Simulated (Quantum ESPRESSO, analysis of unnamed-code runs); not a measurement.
# Vibrations at C_P in AlP (F-43m) from displaced atoms (Quantum ESPRESSO)

Aim: the highest vibrational modes at C_P in AlP (F-43m), charge −1, from forces under small displacements. Model: a cell of 64 host atoms with 1 P taken out and 1 C put in.

Method: Quantum ESPRESSO plane-wave DFT, LDA-PW92, JTH 2.0 LDA potentials; relaxation and finite-displacement force constants of a defect supercell, in Quantum ESPRESSO 7.5.

## 1. The starting structure

The cell holds 64 atoms: 32 Al, 31 P and 1 C. Cell: a = 10.861 Å, b = 10.861 Å, c = 10.861 Å, α = 90.0°, β = 90.0°, γ = 90.0°. It derives from AlP. Nearest the centre at fractional (0.375, 0.375, 0.375): C8 at 0.02 Å, Al34 at 2.33 Å, Al19 at 2.35 Å, Al57 at 2.36 Å, Al12 at 2.36 Å, P53 at 3.81 Å, P7 at 3.83 Å, P21 at 3.84 Å. The cell carries charge −1.

The host's cell was relaxed beforehand at this level; the supercell's shortest repeat is 10.9 Å, and it is sampled at the zone centre.

## 2. Relaxation

Harmonic modes want a structure without forces; the start is slightly displaced and has no symmetry.

Contents of pw.in:

```
&CONTROL
  calculation = 'relax'
  prefix = 'pwscf'
  outdir = './tmp'
  pseudo_dir = './pseudo'
  tprnfor = .true.
  disk_io = 'low'
  nstep = 90
  forc_conv_thr = 0.00047
  etot_conv_thr = 0.0001
/
&SYSTEM
  ibrav = 0
  nat = 64
  ntyp = 3
  ecutwfc = 36
  ecutrho = 216
  nbnd = 136
  occupations = 'smearing'
  smearing = 'fd'
  degauss = 0.00073499
  tot_charge = -1
  nosym = .true.
/
&ELECTRONS
  conv_thr = 6d-08
  electron_maxstep = 100
  mixing_beta = 0.5
/
&IONS
  ion_dynamics = 'bfgs'
/
ATOMIC_SPECIES
Al    26.9815 Al.LDA_PW-JTH.UPF
P     30.9738 P.LDA_PW-JTH.UPF
C     12.0110 C.LDA_PW-JTH.UPF
CELL_PARAMETERS angstrom
  10.8608987328    0.0000000000    0.0000000000
   0.0000000000    0.0000000000  -10.8608987328
   0.0000000000   10.8608987328    0.0000000000
ATOMIC_POSITIONS crystal
Al     0.0000016990    0.0003786121    0.0004125978
Al    -0.0012299974    0.2513695642    0.2493720536
Al     0.2500830644    0.0006797870    0.2518509729
Al     0.2491430614    0.2495071029    0.0006765214
P      0.1251455877    0.1250403997    0.3737149295
P      0.1259602841    0.3756320137    0.1231435037
P      0.3723742190    0.1275436224    0.1232190179
C      0.3746753154    0.3746253565    0.3732495282
Al     0.0002164891    0.0034758998    0.4997418295
Al    -0.0007439894    0.2498435088    0.7499330153
Al     0.2478867277    0.0013514338    0.7493401744
Al     0.2488829139    0.2511152871    0.5014652083
P      0.1249550842    0.1258060112    0.8762214319
P      0.1248457283    0.3749119109    0.6251525622
P      0.3733080740    0.1231233274    0.6251051574
P      0.3728632367    0.3748351600    0.8761868944
Al    -0.0008859355    0.4989472422    0.0027627776
Al    -0.0016563393    0.7492035333    0.2501029145
Al     0.2497392728    0.5000918671    0.2509431682
Al     0.2509215364    0.7509331579    0.0019867452
P      0.1252805550    0.6248242294    0.3743601254
P      0.1233603642    0.8752709665    0.1241999259
P      0.3762412838    0.6268279258    0.1265816675
P      0.3739025185    0.8777517333    0.3758934391
Al    -0.0006396844    0.4982639351    0.4998656369
Al     0.0009521365    0.7505090406    0.7495480852
Al     0.2496544548    0.5005911458    0.7521041482
Al     0.2495805867    0.7501667962    0.5004869612
P      0.1247275305    0.6250159123    0.8734613606
P      0.1243873695    0.8740980187    0.6266105404
P      0.3749666552    0.6254693942    0.6259231018
P      0.3764530929    0.8741942899    0.8749925427
Al     0.4982171458    0.0023315807    0.0004788002
Al     0.4971890048    0.2512428911    0.2495794866
Al     0.7502265735    0.0011486939    0.2531002360
Al     0.7491382708    0.2493190988    0.0002836836
P      0.6247563654    0.1240298276    0.3747155894
P      0.6257180450    0.3751093574    0.1235723891
P      0.8750487347    0.1246411359    0.1235436500
P      0.8738150753    0.3747337984    0.3763425225
Al     0.5001233413    0.0001638122    0.4991837300
Al     0.4972409102    0.2494988815    0.7484374118
Al     0.7470602336    0.0024115359    0.7511692520
Al     0.7510451324    0.2489241345    0.4988322831
P      0.6251808569    0.1232747992    0.8728774755
P      0.6269911434    0.3753783061    0.6249091168
P      0.8747792075    0.1234827405    0.6236532160
P      0.8742502113    0.3760956226    0.8749293009
Al     0.4991353297    0.4982638601   -0.0017646677
Al     0.4997871895    0.7499815974    0.2513340355
Al     0.7490409585    0.5007737358    0.2495488146
Al     0.7500109923    0.7504142222   -0.0005182815
P      0.6230960489    0.6227155792    0.3738856641
P      0.6240729590    0.8745341182    0.1235441898
P      0.8769435853    0.6252879898    0.1229918453
P      0.8741270715    0.8739849919    0.3725678539
Al     0.4999676216    0.5010390183    0.5000986684
Al     0.5006281029    0.7501973638    0.7492551758
Al     0.7484693797    0.4981554954    0.7483204390
Al     0.7492996371    0.7500466680    0.5004028401
P      0.6243907338    0.6241297922    0.8742984545
P      0.6245830903    0.8749693098    0.6247908410
P      0.8766248770    0.6244715903    0.6259398545
P      0.8742216509    0.8736886031    0.8730913614
K_POINTS gamma
```

On the command line:

```bash
$ OMP_NUM_THREADS=1 mpirun -n 4 pw.x -in pw.in > pw.out
```

The log of the run:

```text
[shortened: banners, details of potentials and solvers, and blank lines are left out]
     file Al.LDA_PW-JTH.UPF: wavefunction(s)  3S 0S 3P 0P renormalized
     file P.LDA_PW-JTH.UPF: wavefunction(s)  0S 0P renormalized
     file C.LDA_PW-JTH.UPF: wavefunction(s)  0S 2P 0P renormalized
     gamma-point specific algorithms are used
     bravais-lattice index     =            0
     lattice parameter (alat)  =      20.5241  a.u.
     unit-cell volume          =    8645.5752 (a.u.)^3
     number of atoms/cell      =           64
     number of atomic types    =            3
     number of electrons       =       256.00
     number of Kohn-Sham states=          136
     kinetic-energy cutoff     =      36.0000  Ry
     charge density cutoff     =     216.0000  Ry
     scf convergence threshold =      6.0E-08
     mixing beta               =       0.5000
     number of iterations used =            8  plain     mixing
     energy convergence thresh.=      1.0E-04
     force convergence thresh. =      4.7E-04
     Exchange-correlation= SLA PW NOGX NOGC
                           (   1   4   0   0   0   0   0)
     nstep                     =           90
     crystal axes: (cart. coord. in units of alat)
               a(1) = (   1.000000   0.000000   0.000000 )
               a(2) = (   0.000000   0.000000  -1.000000 )
               a(3) = (   0.000000   1.000000   0.000000 )
     PseudoPot. # 1 for Al read from file:
     Al.LDA_PW-JTH.UPF
     Pseudo is Projector augmented-wave + core cor, Zval =  3.0
     Shape of augmentation charge: SINC**2
     PseudoPot. # 2 for P  read from file:
     P.LDA_PW-JTH.UPF
     Pseudo is Projector augmented-wave + core cor, Zval =  5.0
     Shape of augmentation charge: SINC**2
     PseudoPot. # 3 for C  read from file:
     C.LDA_PW-JTH.UPF
     Pseudo is Projector augmented-wave + core cor, Zval =  4.0
     Shape of augmentation charge: SINC**2
     atomic species   valence    mass     pseudopotential
     Al                3.00    26.98150     Al( 1.00)
     P                 5.00    30.97380     P ( 1.00)
     C                 4.00    12.01100     C ( 1.00)
     No symmetry found
     site n.     atom                  positions (alat units)
         1        Al     tau(   1) = (   0.0000017   0.0004126  -0.0003786  )
         2        Al     tau(   2) = (  -0.0012300   0.2493721  -0.2513696  )
         3        Al     tau(   3) = (   0.2500831   0.2518510  -0.0006798  )
         4        Al     tau(   4) = (   0.2491431   0.0006765  -0.2495071  )
[...]
number of k points=     1  Fermi-Dirac smearing, width (Ry)=  0.0007
                       cart. coord. in units 2pi/alat
        k(    1) = (   0.0000000   0.0000000   0.0000000), wk =   2.0000000
     Dense  grid:   231391 G-vectors     FFT dimensions: ( 100, 100, 100)
     Smooth grid:   125996 G-vectors     FFT dimensions: (  80,  80,  80)
     Check: negative core charge=   -0.000004
     starting charge     254.9299, renormalised to     256.0000
     Checking if some PAW data can be deallocated...
     Self-consistent Calculation
     iteration #  1     ecut=    36.00 Ry     beta= 0.50
     total energy              =   -2875.57217755 Ry
     estimated scf accuracy    <       3.92715771 Ry
     iteration #  2     ecut=    36.00 Ry     beta= 0.50
     total energy              =   -2874.10768457 Ry
     estimated scf accuracy    <       9.16027560 Ry
     iteration #  3     ecut=    36.00 Ry     beta= 0.50
     total energy              =   -2875.00343342 Ry
     estimated scf accuracy    <       2.15077338 Ry
[...]
estimated scf accuracy    <       0.00001201 Ry
[... 111 further cycles ...]
     iteration #  6     ecut=    36.00 Ry     beta= 0.50
     total energy              =   -2874.68520027 Ry
     estimated scf accuracy    <          2.7E-09 Ry
     iteration #  7     ecut=    36.00 Ry     beta= 0.50
     total energy              =   -2874.68520027 Ry
     estimated scf accuracy    <          1.5E-09 Ry
     iteration #  8     ecut=    36.00 Ry     beta= 0.50
     End of self-consistent calculation
          k = 0.0000 0.0000 0.0000 ( 15732 PWs)   bands (ev):
    -6.5984  -5.7228  -5.6889  -5.6888  -5.6886  -5.6794  -5.6793  -5.0267
    -5.0171  -5.0169  -5.0167  -4.9962  -4.9961  -4.9958  -4.9931  -4.9929
    -4.9706  -4.9703  -4.9701  -4.8509  -4.8201  -4.8197  -4.8193  -4.2076
    -4.1900  -4.1899  -4.1132  -4.0985  -4.0984  -4.0982  -4.0773  -4.0772
[...]
the Fermi energy is     5.9707 ev
!    total energy              =   -2874.68520027 Ry
     total all-electron energy =     -2874.685200 Ry
     estimated scf accuracy    <          1.9E-10 Ry
     smearing contrib. (-TS)   =      -0.00000000 Ry
     internal energy E=F+TS    =   -2874.68520027 Ry
     The total energy is F=E-TS. E is the sum of the following terms:
     one-electron contribution =     132.47697933 Ry
     hartree contribution      =      60.65715110 Ry
     xc contribution           =    -205.76333542 Ry
     ewald contribution        =    -555.94837485 Ry
     one-center paw contrib.   =   -2306.10762045 Ry
     convergence has been achieved in   8 iterations
     Forces acting on atoms (cartesian axes, Ry/au):
     atom    1 type  1   force =     0.00056175    0.00047039   -0.00060165
     atom    2 type  1   force =    -0.00014793    0.00017466    0.00023430
     atom    3 type  1   force =    -0.00000331    0.00005772    0.00033265
     atom    4 type  1   force =     0.00016420   -0.00017229    0.00008149
[...]
Total force =     0.002750     Total SCF correction =     0.000029
     Energy error            =      2.6E-05 Ry
     Gradient error          =      6.0E-04 Ry/Bohr
     number of scf cycles    =  14
     number of bfgs steps    =  13
     energy             old  =   -2874.6851738916 Ry
     energy             new  =   -2874.6852002740 Ry
     CASE: energy            _new < energy            _old
     new trust radius        =       0.0027296403 bohr
     new conv_thr            =       0.0000000006 Ry
ATOMIC_POSITIONS (crystal)
Al              -0.0004082051        0.0000184124        0.0001066548
Al               0.0014836027        0.2505082012        0.2497840446
Al               0.2496029928        0.0023829750        0.2501953352
Al               0.2494408289        0.2503334759        0.0019359655
[...]
Check: negative core charge=   -0.000003
     Self-consistent Calculation
     iteration #  1     ecut=    36.00 Ry     beta= 0.50
     total energy              =   -2874.68521086 Ry
     estimated scf accuracy    <       0.00000412 Ry
     iteration #  2     ecut=    36.00 Ry     beta= 0.50
     total energy              =   -2874.68521118 Ry
     estimated scf accuracy    <       0.00000503 Ry
     iteration #  3     ecut=    36.00 Ry     beta= 0.50
     total energy              =   -2874.68521207 Ry
     estimated scf accuracy    <       0.00000021 Ry
[...]
estimated scf accuracy    <       0.00000006 Ry
     iteration #  5     ecut=    36.00 Ry     beta= 0.50
     total energy              =   -2874.68521208 Ry
     estimated scf accuracy    <          8.0E-09 Ry
     iteration #  6     ecut=    36.00 Ry     beta= 0.50
     total energy              =   -2874.68521208 Ry
     estimated scf accuracy    <          1.1E-09 Ry
     iteration #  7     ecut=    36.00 Ry     beta= 0.50
     End of self-consistent calculation
          k = 0.0000 0.0000 0.0000 ( 15732 PWs)   bands (ev):
    -6.5984  -5.7217  -5.6889  -5.6888  -5.6886  -5.6801  -5.6800  -5.0244
    -5.0174  -5.0173  -5.0172  -4.9962  -4.9960  -4.9955  -4.9943  -4.9941
    -4.9708  -4.9705  -4.9704  -4.8523  -4.8194  -4.8191  -4.8186  -4.2069
    -4.1906  -4.1905  -4.1137  -4.0982  -4.0981  -4.0980  -4.0771  -4.0769
[...]
the Fermi energy is     5.9709 ev
!    total energy              =   -2874.68521208 Ry
     total all-electron energy =     -2874.685212 Ry
     estimated scf accuracy    <          3.9E-10 Ry
     smearing contrib. (-TS)   =      -0.00000000 Ry
     internal energy E=F+TS    =   -2874.68521208 Ry
     The total energy is F=E-TS. E is the sum of the following terms:
     one-electron contribution =     132.46570853 Ry
     hartree contribution      =      60.66287863 Ry
     xc contribution           =    -205.76360279 Ry
     ewald contribution        =    -555.94258218 Ry
     one-center paw contrib.   =   -2306.10761428 Ry
     convergence has been achieved in   7 iterations
     Forces acting on atoms (cartesian axes, Ry/au):
     atom    1 type  1   force =     0.00031082    0.00017112   -0.00030067
     atom    2 type  1   force =    -0.00004037    0.00014001    0.00018035
     atom    3 type  1   force =     0.00000185   -0.00002283    0.00027946
     atom    4 type  1   force =     0.00017287   -0.00013264    0.00004246
[...]
Total force =     0.001992     Total SCF correction =     0.000041
     Energy error            =      1.2E-05 Ry
     Gradient error          =      3.8E-04 Ry/Bohr
     bfgs converged in  15 scf cycles and  14 bfgs steps
     (criteria: energy <  1.0E-04 Ry, force <  4.7E-04 Ry/Bohr)
     End of BFGS Geometry Optimization
     Final energy             =   -2874.6852120822 Ry
Begin final coordinates
ATOMIC_POSITIONS (crystal)
Al              -0.0004082051        0.0000184124        0.0001066548
Al               0.0014836027        0.2505082012        0.2497840446
Al               0.2496029928        0.0023829750        0.2501953352
Al               0.2494408289        0.2503334759        0.0019359655
[...]
End final coordinates
   JOB DONE.
```

It took 4 min on 4 MPI ranks of Arm Neoverse V1, shared host; peak memory 0.72 GiB; 16 min of CPU time.

Step by step:

```csv
step,energy less that of the first step (eV)
0,0.0000
1,-0.8648
2,-1.6046
3,-2.3501
4,-2.6172
5,-2.6902
6,-2.7768
7,-2.8210
8,-2.8325
9,-2.8377
10,-2.8402
11,-2.8413
12,-2.8419
13,-2.8422
14,-2.8424
```

The atoms that moved most (Å):

```csv
atom,dx,dy,dz,length
Al57,-0.211,-0.209,0.218,0.368
Al12,0.214,-0.224,-0.197,0.367
Al19,0.207,0.197,0.206,0.352
Al34,-0.183,0.211,-0.196,0.341
P46,-0.082,-0.058,-0.013,0.101
P38,-0.069,0.069,0.020,0.099
P15,-0.008,-0.059,-0.075,0.096
P37,-0.059,-0.019,-0.066,0.091
```

First to last step the energy falls by 2.842 eV; the largest move, 0.37 Å, is that of Al57 and 1 other atom alike.

## 3. Displaced atoms

Forces at +u and −u give one row of force constants by a central difference; the threshold is tighter, since small differences of forces are read.

5 atoms, the light atom and those nearest to it (C8, Al12, Al19, Al34 and Al57) are moved by ±0.015 Å along x, y and z, one at a time: 30 runs. The first:

Contents of pw.in:

```
&CONTROL
  calculation = 'scf'
  prefix = 'pwscf'
  outdir = './tmp'
  pseudo_dir = './pseudo'
  tprnfor = .true.
  disk_io = 'low'
/
&SYSTEM
  ibrav = 0
  nat = 64
  ntyp = 3
  ecutwfc = 36
  ecutrho = 216
  nbnd = 136
  occupations = 'smearing'
  smearing = 'fd'
  degauss = 0.00073499
  tot_charge = -1
  nosym = .true.
/
&ELECTRONS
  conv_thr = 1d-09
  electron_maxstep = 100
  mixing_beta = 0.5
  startingpot = 'file'
  startingwfc = 'file'
/
ATOMIC_SPECIES
Al    26.9815 Al.LDA_PW-JTH.UPF
P     30.9738 P.LDA_PW-JTH.UPF
C     12.0110 C.LDA_PW-JTH.UPF
CELL_PARAMETERS angstrom
  10.8608987328    0.0000000000    0.0000000000
   0.0000000000    0.0000000000  -10.8608987328
   0.0000000000   10.8608987328    0.0000000000
ATOMIC_POSITIONS crystal
Al    -0.0004082051    0.0000184124    0.0001066548
Al     0.0014836027    0.2505082012    0.2497840446
[... 5 atom lines left out ...]
C      0.3759569072    0.3751896869    0.3750202521
[... 3 atom lines left out ...]
Al     0.2685835549    0.2692836685    0.4808190513
[... 6 atom lines left out ...]
Al     0.2688239569    0.4811596691    0.2690834947
[... 14 atom lines left out ...]
Al     0.4803625406    0.2692935447    0.2689773803
[... 11 atom lines left out ...]
P      0.6194264255    0.3765662544    0.6196013287
[... 10 atom lines left out ...]
Al     0.4805486344    0.4810049847    0.4808614972
[... 6 atom lines left out ...]
P      0.8743693177    0.8750424874    0.8747116180
K_POINTS gamma
```

The log of the run:

```text
[shortened: banners, details of potentials and solvers, and blank lines are left out]
[banner, memory and clock lines left out]
     file Al.LDA_PW-JTH.UPF: wavefunction(s)  3S 0S 3P 0P renormalized
     file P.LDA_PW-JTH.UPF: wavefunction(s)  0S 0P renormalized
     file C.LDA_PW-JTH.UPF: wavefunction(s)  0S 2P 0P renormalized
     gamma-point specific algorithms are used
     bravais-lattice index     =            0
     lattice parameter (alat)  =      20.5241  a.u.
     unit-cell volume          =    8645.5752 (a.u.)^3
     number of atoms/cell      =           64
     number of atomic types    =            3
     number of electrons       =       256.00
     number of Kohn-Sham states=          136
     kinetic-energy cutoff     =      36.0000  Ry
     charge density cutoff     =     216.0000  Ry
     scf convergence threshold =      1.0E-09
     mixing beta               =       0.5000
     number of iterations used =            8  plain     mixing
[...]
./tmp/pwscf.save/charge-density
     Checking if some PAW data can be deallocated...
     Self-consistent Calculation
     iteration #  1     ecut=    36.00 Ry     beta= 0.50
     total energy              =   -2874.68240869 Ry
     estimated scf accuracy    <       0.00901244 Ry
     iteration #  2     ecut=    36.00 Ry     beta= 0.50
[...]
total energy              =   -2874.68508591 Ry
     estimated scf accuracy    <          2.7E-09 Ry
     iteration # 10     ecut=    36.00 Ry     beta= 0.50
[...]
k = 0.0000 0.0000 0.0000 ( 15732 PWs)   bands (ev):
    -6.5984  -5.7217  -5.6889  -5.6889  -5.6885  -5.6801  -5.6800  -5.0246
[...]
the Fermi energy is     5.9712 ev
!    total energy              =   -2874.68508591 Ry
[...]
estimated scf accuracy    <          6.5E-10 Ry
[...]
convergence has been achieved in  10 iterations
     Forces acting on atoms (cartesian axes, Ry/au):
     atom    1 type  1   force =     0.00027297    0.00018060   -0.00031044
[...]
Total force =     0.010548     Total SCF correction =     0.000054
```

The job ended after 18 s (4 MPI ranks; peak memory 0.74 GiB).

Force on C8 when it is itself moved (eV/Å):

```csv
move,Fx,Fy,Fz
−x,0.2302,-0.0063,0.0051
+x,-0.2292,-0.0067,0.0056
−y,0.0006,0.2233,0.0054
+y,0.0001,-0.2363,0.0054
−z,0.0001,-0.0065,0.2352
+z,0.0006,-0.0065,-0.2243
```

The 30 runs took 9.3 min together.

## 4. The modes

The force constants among the moved atoms are symmetrised, corrected on the diagonal by the sum over all atoms, weighted by the masses and diagonalised.

Frequencies (cm⁻¹): 235, 235, 235, 287, 287, 287, 323, 323, 327, 327, 327, 421, 639, 640, 640.

The highest, neighbours within 1.3 cm⁻¹ together:

```csv
mode (cm⁻¹),modes,mostly on,share
640,3,C8,0.82
421,1,4 Al atoms,1.00
327,3,4 Al atoms,0.99
323,2,4 Al atoms,1.00
287,3,4 Al atoms,1.00
```

With one mass changed (modes that lie mostly on that atom and can be followed):

```csv
atom,new mass (u),mode (cm⁻¹),with the new mass (cm⁻¹),old over new
C8,13.003,640,620,1.033
C8,13.003,640,619,1.033
C8,13.003,639,619,1.033
```

## 5. Outcome

| Quantity | Value |
| --- | --- |
| atoms displaced | 5 |
| highest modes | 640 (3 modes), 421, 327 (3 modes), 323 (2 modes) cm⁻¹ |
| highest mode lies on | C8, share 0.82 |

What this shows: The highest mode lies at 640 cm⁻¹, with a share of 0.82 on C8. In the relaxed cell the nearest neighbours of C8 are Al57 at 1.99 Å, Al19 at 1.99 Å and Al12 at 1.99 Å. A mass of 13.00 u on C8 moves the 640 cm⁻¹ mode to 620 cm⁻¹, a ratio of 1.033 against 1.040 for the atom alone on a fixed wall. The host's spectrum isn't part of this session; modes inside it are discrete here only because the other atoms are held. The runs told in this session's steps took 13 min of wall time together, on 4 MPI ranks. Limits: harmonic modes at zero temperature, one cell at the zone centre, and LDA-PW92's own bond lengths, which move frequencies by a few per cent; hydrogen in a bridge or a short hydrogen bond is strongly anharmonic, and modes on the outer displaced atoms depend on the cut.

[Logs are printed without paths, hosts, clocks, repeated set-up lines and the standing remarks that a program may print on its own settings, such as how far it seeks lower states.]

[Hosts, paths, dates, database ids (printed as entryN), source tags and the programs' standing remarks are cut or masked in the printed files.]
